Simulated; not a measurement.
## Phonon-limited resistivity of ZrTa2 in the C11b ordering

The plan: relax ZrTa2 in the C11b ordering, check its phonons, and, if the lattice is stable, compute its Eliashberg function and ρ(T).

Program: an electronic-structure code. Level of theory: DFT PBEsol, scalar-relativistic, plane waves, PAW. Results are calculated unless marked as measured.

The structure was built from a prototype and need not be the compound's stable phase.

## Step 1: The structure

Symmetry: I4/mmm, No. 139, tetragonal system. Conventional cell: a = 3.411 Å, b = 3.411 Å, c = 10.232 Å, α = 90.00°, β = 90.00°, γ = 90.00°. Nearest to Zr lie 8 Ta at 2.95 Å. Nearest to Ta lie 4 Zr at 2.95 Å and 4 Ta at 2.95 Å. Farther neighbours are not listed.

## Step 2: Rough relaxation

Large forces or a large pressure at the start call for a first relaxation with loose thresholds.

input.yaml reads:

```yaml
crystal:
  lattice:
    - [3.4106, 0.0, 0.0]
    - [0.0, 3.4106, 0.0]
    - [1.7053, 1.7053, 5.11591]
  atoms:
    - { symbol: Zr, position: [0.0, 0.0, 0.0] }
    - { symbol: Ta, position: [0.66666667, 0.66666667, 0.66666667] }
    - { symbol: Ta, position: [0.33333333, 0.33333333, 0.33333333] }
kpoints:
  mp_grid: { grid: [6, 6, 6] }
hamiltonian:
  xc: pbesol
scf:
  occupations: { method: gaussian, width: 0.1 }
output:
  forces: true
  stress: true
  eigenvalues: true
relax:
  adjacent_minimum: "off"
  f_tol: 0.05
  max_steps: 80
  cell: { stress_tol: 0.5 }
```

Launch:

```console
$ dft run input.yaml --threads 4 --pin off --max-ram 8192MiB --backend cpu --events-out ev --progress --plain --runs-dir out
```

Numbers of over 12 decimals in the logs are rounded to 6 here.

Log:

```text
The last accepted step is kept in <dir> (removed where the run ends without a failure and the disk answers)
Engine: dft, x86_64-unknown-linux-gnu
Pseudopotentials: kind: paw
Pseudopotential: Zr, paw, valence charge 12, recommended cutoff 420 eV (normal), Zr.paw
Pseudopotential: Ta, paw, valence charge 13, recommended cutoff 420 eV (normal), Ta.paw
Functional definition: PBEsol
  exchange = pbesol_x
  correlation = pbesol_c
Crystal: 3 atoms, lattice volume = 59.509 Å³
Basis set: ecut = 420 eV, 1185 PW (Γ), exchange–correlation on 48×48×80 points (8 copies of the dense FFT grid, shifted against one another)
Bands: 23, of which v1, the nominal top of the filled ones, is band 19 counted from 1 (18 counted from 0)
Symmetry: 16 space group operations
Space group: I4/mmm (ITA 139), of the structure as read, at distance tolerance 3.9e-5 Å
k-points: 30 of 216
Non-local potential: Zr, projectors of the file, l = 0: 3, l = 1: 2, l = 2: 2, l = 3: 2
Non-local potential: Ta, projectors of the file, l = 0: 3, l = 1: 2, l = 2: 2, l = 3: 1
PAW form: soft (Blöchl's): semilocal exchange-correlation on the pseudo side does not see the compensation charge
PAW frozen core: Zr, regenerated for the run's functional, and the local potential with it (the file was generated under x = pbe(κ = 0.804, μ = 0.219515), c = pbe(β = 0.066725))
PAW frozen core: Ta, regenerated for the run's functional, and the local potential with it (the file was generated under x = pbe(κ = 0.804, μ = 0.219515), c = pbe(β = 0.066725))
PAW one-centre angular grid: Zr, 590 points (default); XC on 64 Gauss nodes
PAW one-centre angular grid: Ta, 590 points (default); XC on 64 Gauss nodes
Initial density: superposition of atomic densities (neutral atoms: chi_scale 0, normalization atom), corrected by the library's trained network
Initial wavefunctions: pseudopotential atomic-orbital guess
Functional: x = pbesol(κ = 0.804, μ = 0.123457), c = pbesol(β = 0.046)
SCF iter   1: F=—  HF=-23741.076633 eV  |F-HF|=—  |Δ(HF+E_count)|=         —  Δρ=4.04e-3  dr2=2.05e-2  ethr=1.77e-3  ⟨swp⟩=4.1  Hψ=2858  notcnv=0
preconditioner: auto → Kerker (q_TF=auto, 2.532 Å⁻¹)  [metal: Δε(μ)=0.011 eV  Ē_g=3.565 eV  σ=0.100 eV  W_gap=0.06  n_scr=12 (ndim 8)  ℏωp=18.0 eV  f_vac=0.000  D(μ)=5.34/eV (n_scr^D=62)]
SCF iter   2: F=—  HF=-23741.073783 eV  |F-HF|=—  |Δ(HF+E_count)|=   2.85e-3  Δρ=1.74e-3  dr2=1.49e-3  ethr=5.41e-5  ⟨swp⟩=1.1  Hψ=946  notcnv=0
SCF iter   3: F=—  HF=-23741.073625 eV  |F-HF|=—  |Δ(HF+E_count)|=   1.58e-4  Δρ=7.06e-4  dr2=2.15e-4  ethr=3.92e-6  ⟨swp⟩=2.1  Hψ=830  notcnv=0
SCF iter   4: F=—  HF=-23741.073602 eV  |F-HF|=—  |Δ(HF+E_count)|=   2.24e-5  Δρ=7.49e-5  dr2=2.86e-6  ethr=5.66e-7  ⟨swp⟩=2.4  Hψ=1101  notcnv=0
SCF iter   5: F=—  HF=-23741.073593 eV  |F-HF|=—  |Δ(HF+E_count)|=   9.03e-6  Δρ=1.33e-5  dr2=1.41e-7  ethr=7.52e-9  ⟨swp⟩=2.1  Hψ=1054  notcnv=0
SCF iter   6: F=-23741.073593 eV  HF=-23741.073593 eV  |F-HF|=2.22e-10  |Δ(HF+E_count)|=   2.30e-8  Δρ=2.30e-6  dr2=2.00e-9  ethr=2.63e-10  ⟨swp⟩=5.2  Hψ=2479  notcnv=0
SCF 1 converged in 6 iterations: F = -23741.073593 eV  dr2 = 2.00e-9
  greatest PAW one-centre occupation: 1.000 electrons in one spin orbital (limit 2), on the Ta atom at site 2 (counted from 0), in its partial waves of l = 0
relax step   1: F+E_penalty+E_count = -23741.07359337 eV  Δ(F+E_penalty+E_count) = +0.000e0 eV  max|allowed force component| = 1.345e0 eV/Å  Δτ_max = 0.0000 Å  P = -7.764 GPa  Ω = 59.509 Å³  (6 SCF iters, dr2 threshold 1.00e-7 eV, accepted)
Crystal: 3 atoms, lattice volume = 53.725 Å³
Basis set: ecut = 420 eV, 1053 PW (Γ), exchange–correlation on 48×48×80 points (8 copies of the dense FFT grid, shifted against one another)
Initial density: handed on by an earlier stage of this run
Initial wavefunctions: those handed on with the density
SCF iter   1: F=—  HF=-23741.589744 eV  |F-HF|=—  |Δ(HF+E_count)|=         —  Δρ=3.55e-2  dr2=2.93e0  ethr=3.10e-3  ⟨swp⟩=7.1  Hψ=3600  notcnv=0
preconditioner: auto → Kerker (q_TF=auto, 2.575 Å⁻¹)  [metal: Δε(μ)=0.013 eV  Ē_g=4.071 eV  σ=0.100 eV  W_gap=0.07  n_scr=12 (ndim 8)  ℏωp=19.0 eV  f_vac=0.000  D(μ)=2.77/eV (n_scr^D=32)]
SCF iter   2: F=—  HF=-23741.219018 eV  |F-HF|=—  |Δ(HF+E_count)|=   3.71e-1  Δρ=1.39e-2  dr2=4.11e-1  ethr=3.10e-3  ⟨swp⟩=2.3  Hψ=1060  notcnv=0  defer=3
SCF iter   3: F=—  HF=-23741.152081 eV  |F-HF|=—  |Δ(HF+E_count)|=   6.69e-2  Δρ=4.28e-3  dr2=2.02e-2  ethr=1.08e-3  ⟨swp⟩=2.3  Hψ=907  notcnv=0  defer=4
SCF iter   4: F=—  HF=-23741.146501 eV  |F-HF|=—  |Δ(HF+E_count)|=   5.58e-3  Δρ=7.02e-4  dr2=4.49e-4  ethr=5.31e-5  ⟨swp⟩=2.1  Hψ=957  notcnv=0  defer=4
SCF iter   5: F=—  HF=-23741.146412 eV  |F-HF|=—  |Δ(HF+E_count)|=   8.96e-5  Δρ=1.49e-4  dr2=1.27e-5  ethr=1.18e-6  ⟨swp⟩=2.0  Hψ=886  notcnv=0  defer=4
SCF iter   6: F=—  HF=-23741.146410 eV  |F-HF|=—  |Δ(HF+E_count)|=   2.18e-6  Δρ=3.32e-5  dr2=6.65e-7  ethr=3.35e-8  ⟨swp⟩=2.2  Hψ=1002  notcnv=0  defer=4
SCF iter   7: F=-23741.146410 eV  HF=-23741.146410 eV  |F-HF|=2.34e-9  |Δ(HF+E_count)|=   1.26e-7  Δρ=3.86e-6  dr2=7.11e-9  ethr=7.89e-10  ⟨swp⟩=6.3  Hψ=3198  notcnv=0
SCF 2 converged in 7 iterations: F = -23741.146410 eV  dr2 = 7.11e-9
relax step   2: F+E_penalty+E_count = -23741.14640951 eV  Δ(F+E_penalty+E_count) = -7.282e-2 eV  max|allowed force component| = 1.359e0 eV/Å  Δτ_max = 0.1950 Å  P = +14.866 GPa  Ω = 53.725 Å³  energy of the carried Pulay correction = +1.427e-3 eV  (7 SCF iters, dr2 threshold 3.00e-7 eV, accepted)
Crystal: 3 atoms, lattice volume = 58.211 Å³
Basis set: ecut = 420 eV, 1165 PW (Γ), exchange–correlation on 48×48×80 points (8 copies of the dense FFT grid, shifted against one another)
iter 1 solved again at ethr=2.19e-3 eV; its pass at ethr=3.10e-3 eV (dr2=8.32e-1 eV) is discarded
SCF iter   1: F=—  HF=-23741.449417 eV  |F-HF|=—  |Δ(HF+E_count)|=         —  Δρ=1.78e-2  dr2=8.29e-1  ethr=2.19e-3  ⟨swp⟩=1.0  Hψ=4270  notcnv=0
preconditioner: auto → Kerker (q_TF=auto, 2.541 Å⁻¹)  [metal: Δε(μ)=0.026 eV  Ē_g=3.625 eV  σ=0.100 eV  W_gap=0.14  n_scr=12 (ndim 8)  ℏωp=18.2 eV  f_vac=0.000  D(μ)=4.74/eV (n_scr^D=54)]
SCF iter   2: F=—  HF=-23741.357610 eV  |F-HF|=—  |Δ(HF+E_count)|=   9.18e-2  Δρ=5.10e-3  dr2=5.23e-2  ethr=2.18e-3  ⟨swp⟩=2.4  Hψ=900  notcnv=0
SCF iter   3: F=—  HF=-23741.349618 eV  |F-HF|=—  |Δ(HF+E_count)|=   7.99e-3  Δρ=2.17e-3  dr2=7.19e-3  ethr=1.38e-4  ⟨swp⟩=1.4  Hψ=744  notcnv=0
SCF iter   4: F=—  HF=-23741.348036 eV  |F-HF|=—  |Δ(HF+E_count)|=   1.58e-3  Δρ=3.70e-4  dr2=1.02e-4  ethr=1.89e-5  ⟨swp⟩=2.0  Hψ=858  notcnv=0
SCF iter   5: F=—  HF=-23741.348018 eV  |F-HF|=—  |Δ(HF+E_count)|=   1.76e-5  Δρ=9.25e-5  dr2=1.64e-5  ethr=2.68e-7  ⟨swp⟩=2.0  Hψ=941  notcnv=0
SCF iter   6: F=-23741.348016 eV  HF=-23741.348016 eV  |F-HF|=1.68e-7  |Δ(HF+E_count)|=   2.20e-6  Δρ=1.43e-5  dr2=2.18e-7  ethr=7.89e-10  ⟨swp⟩=5.4  Hψ=3370  notcnv=0
SCF 3 converged in 6 iterations: F = -23741.348016 eV  dr2 = 2.18e-7
relax step   3: F+E_penalty+E_count = -23741.34801565 eV  Δ(F+E_penalty+E_count) = -2.016e-1 eV  max|allowed force component| = 4.520e-1 eV/Å  Δτ_max = 0.0746 Å  P = -2.663 GPa  Ω = 58.211 Å³  energy of the carried Pulay correction = +3.079e-4 eV  (6 SCF iters, dr2 threshold 3.00e-7 eV, accepted)
[...]
relax step   4: F+E_penalty+E_count = -23741.36718668 eV  Δ(F+E_penalty+E_count) = -1.917e-2 eV  max|allowed force component| = 6.482e-2 eV/Å  Δτ_max = 0.0247 Å  P = -0.479 GPa  Ω = 57.666 Å³  energy of the carried Pulay correction = +4.394e-4 eV  (6 SCF iters, dr2 threshold 3.00e-7 eV, accepted)
[...]
relax step   5: F+E_penalty+E_count = -23741.36759403 eV  Δ(F+E_penalty+E_count) = -4.073e-4 eV  max|allowed force component| = 2.312e-2 eV/Å  Δτ_max = 0.0043 Å  P = -0.052 GPa  Ω = 57.569 Å³  energy of the carried Pulay correction = +4.629e-4 eV  (5 SCF iters, dr2 threshold 3.00e-7 eV, accepted)
Initial wavefunctions: pseudopotential atomic-orbital guess (no wavefunctions were taken with the density)
iter 1 solved again at ethr=8.98e-8 eV; its pass at ethr=3.10e-3 eV (dr2=3.41e-5 eV) is discarded
SCF iter   1: F=—  HF=-23741.367200 eV  |F-HF|=—  |Δ(HF+E_count)|=         —  Δρ=4.36e-5  dr2=1.58e-7  ethr=8.98e-8  ⟨swp⟩=3.2  Hψ=4683  notcnv=0
preconditioner: auto → Kerker (q_TF=auto, 2.546 Å⁻¹)  [metal: Δε(μ)=0.007 eV  Ē_g=3.691 eV  σ=0.100 eV  W_gap=0.04  n_scr=12 (ndim 8)  ℏωp=18.3 eV  f_vac=0.000  D(μ)=3.05/eV (n_scr^D=32)]
SCF iter   2: F=—  HF=-23741.367205 eV  |F-HF|=—  |Δ(HF+E_count)|=   4.52e-6  Δρ=2.30e-5  dr2=3.71e-8  ethr=4.15e-10  ⟨swp⟩=2.0  Hψ=980  notcnv=0
SCF iter   3: F=-23741.367205 eV  HF=-23741.367205 eV  |F-HF|=2.76e-10  |Δ(HF+E_count)|=   2.85e-8  Δρ=1.44e-6  dr2=7.26e-10  ethr=7.89e-12  ⟨swp⟩=3.9  Hψ=3036  notcnv=0
SCF 6 converged in 3 iterations: F = -23741.367205 eV  dr2 = 7.26e-10
relax step   6: F+E_penalty+E_count = -23741.36720488 eV  Δ(F+E_penalty+E_count) = +3.892e-4 eV  max|allowed force component| = 2.337e-2 eV/Å  Δτ_max = 0.0000 Å  P = -0.061 GPa  Ω = 57.569 Å³  stress off target by 9.69e-2 GPa  SCF on the basis re-selected at this cell (its energy is not comparable with the rows above)  (3 SCF iters)
basis re-selected at this cell: Δ(F+E_penalty+E_count) = +3.892e-4 eV, ΔP = -0.009 GPa vs the last step (what re-selecting the basis moved, of the pressure what is left beyond the Pulay correction that the steps carried, after the strain that the cell walked since its last selection, with what the two solves' SCF thresholds leave and, on support functions, any second-order correction that the steps lacked; it is no m [...]
SCF converged after 3 iterations
Free energy (F): -23741.367205 eV
Harris-Foulkes:  -23741.367205 eV  (|F-HF|=2.76e-10)
Internal energy: -23741.351972 eV  (E = F + TS)
E sigma→0 (E₀):  -23741.359588 eV
Entropy (-TS):   -0.015233 eV (-5.078 meV/atom)
Fermi energy:    17.147149 eV
--- Per-component energies (eV) ---
  E_band       = -299.302821
  E_kinetic    = 1067.685301
  E_local      = -1765.254191  (includes V_loc(G=0)·N_el)
  E_nonlocal   = 117.974854
  E_hartree    = 595.546868
  E_xc         = -594.854103
  E_vxc        = -598.573255  (∫ρ·V_xc dr)
  E_paw        = -19445.493162  (= ΣΔE_a)
  E_vpaw       = -312.229069  (= ΣTr[D̂ρ^β])
  E_aug_tail   = 0.000315  (compensation charges beyond the density's cutoff)
  E_ewald      = -3717.550867
  E_core_change = 0.593013  (= ΣΔE_core)
  E_smearing   = -0.015233  (= −TS)
  E_closure    = -0.000000  (closes the sum)
  Σ components = -23741.367205   (vs F -23741.367205, Δ=0.00e0)
--- Forces (eV/Å), atoms counted from 1 ---
  atom   1  Zr    -0.00000000     0.00000000     0.00000000
  atom   2  Ta    -0.00000000    -0.00000000     0.02337033
  atom   3  Ta     0.00000000     0.00000000    -0.02337033
  max |Σ_I F_I| component: 6.94e-18 eV/Å
--- Stress (GPa, compression-positive) ---
       -0.096880       0.000000       0.000000
        0.000000      -0.096880       0.000000
        0.000000       0.000000       0.010685
  P = ⅓ Tr σ = -0.0610 GPa (-0.610 kbar)
--- Band table (eV; the first three rows and the last of 30) ---
  k-point 0: bands = [... 15 lower, 14.7951, 15.5817, 17.7153, 18.0613, 18.0613, 19.5207, 19.5207, 19.9237]
  k-point 1: bands = [... 15 lower, 14.4963, 16.0441, 17.7918, 18.0200, 18.0200, 18.7989, 18.7989, 20.6786]
  k-point 2: bands = [... 15 lower, 13.9497, 16.9999, 17.9301, 17.9301, 17.9759, 18.2704, 18.2704, 19.6885]
  k-point 29: bands = [... 15 lower, 15.7938, 15.9958, 16.2134, 16.4435, 17.7995, 18.5740, 20.7215, 21.0054]
--- Relaxed structure (5 steps of the walk, 5 accepted, 1 SCFs on fresh bases) ---
  F+E_penalty+E_count = -23741.36720488 eV   max|allowed force component| = 2.337e-2 eV/Å   (the final SCF, on the basis selected at the relaxed cell)
  cell:  # Å, volume = 57.5688 Å³
    - [3.359079, 0, 0]
    - [0, 3.359079, 0]
    - [1.679540, 1.679540, 5.102070]
  atoms:
    - { symbol: Zr, position: [0, 0, 0] }
    - { symbol: Ta, position: [0.681276, 0.681276, 0.637448] }
    - { symbol: Ta, position: [0.318724, 0.318724, 0.362552] }
```

Elapsed: 2.9 s, on 4 threads of Intel Xeon Platinum 8559C (Emerald Rapids), shared host; peak memory 0.47 GiB.

The steps of the relaxation:

| step | energy less that of the first step (eV) | largest force component (eV/Å) | pressure (GPa) | volume (Å³) |
| --- | --- | --- | --- | --- |
| 1 | 0.0000 | 1.3447 | -7.76 | 59.51 |
| 2 | -0.0728 | 1.3590 | 14.87 | 53.72 |
| 3 | -0.2744 | 0.4520 | -2.66 | 58.21 |
| 4 | -0.2936 | 0.0648 | -0.48 | 57.67 |
| 5 | -0.2940 | 0.0231 | -0.05 | 57.57 |
| 6* | -0.2936 | 0.0234 | -0.06 | 57.57 |

Relaxation steps marked * repeat the geometry before them on a plane-wave basis chosen anew for their cell, so energy and pressure can jump there.

Forces are held to the 16 operations that the run works with; a distortion that breaks them can't arise in this run.

| conventional cell, symmetrised | before | after | change |
| --- | --- | --- | --- |
| a (Å) | 3.411 | 3.359 | -1.5 % |
| b (Å) | 3.411 | 3.359 | -1.5 % |
| c (Å) | 10.232 | 10.204 | -0.3 % |
| volume (Å³/atom) | 19.84 | 19.19 | -3.3 % |

The atoms that moved most (Å, as changes of fractional coordinates times the final cell):

| atom | dx | dy | dz | length |
| --- | --- | --- | --- | --- |
| Ta2 | 0.000 | 0.000 | -0.149 | 0.149 |
| Ta3 | 0.000 | 0.000 | 0.149 | 0.149 |

Final coordinates:

```xyz
3
Lattice="3.3591 0.0000 0.0000 0.0000 3.3591 0.0000 1.6795 1.6795 5.1021" Properties=species:S:1:pos:R:3 pbc="T T T"
Zr    0.0000    0.0000    0.0000
Ta    3.3591    3.3591    3.2523
Ta    1.6795    1.6795    1.8498
```

This step gave:

* pressure: -0.06103 GPa
* volume per atom: 19.19 Å³
* metallic on mesh: yes
* gap on the k-mesh: 0 eV

The largest force is now 0.023 eV/Å and the largest stress component 0.097 GPa.

[end of part 1 of 5]

[Logs are printed without paths, hosts, clocks, repeated set-up lines and the standing remarks that a program may print on its own settings, such as how far it seeks lower states.]

[Hosts, paths, dates, database ids (printed as entryN), source tags and the programs' standing remarks are cut or masked in the printed files.]
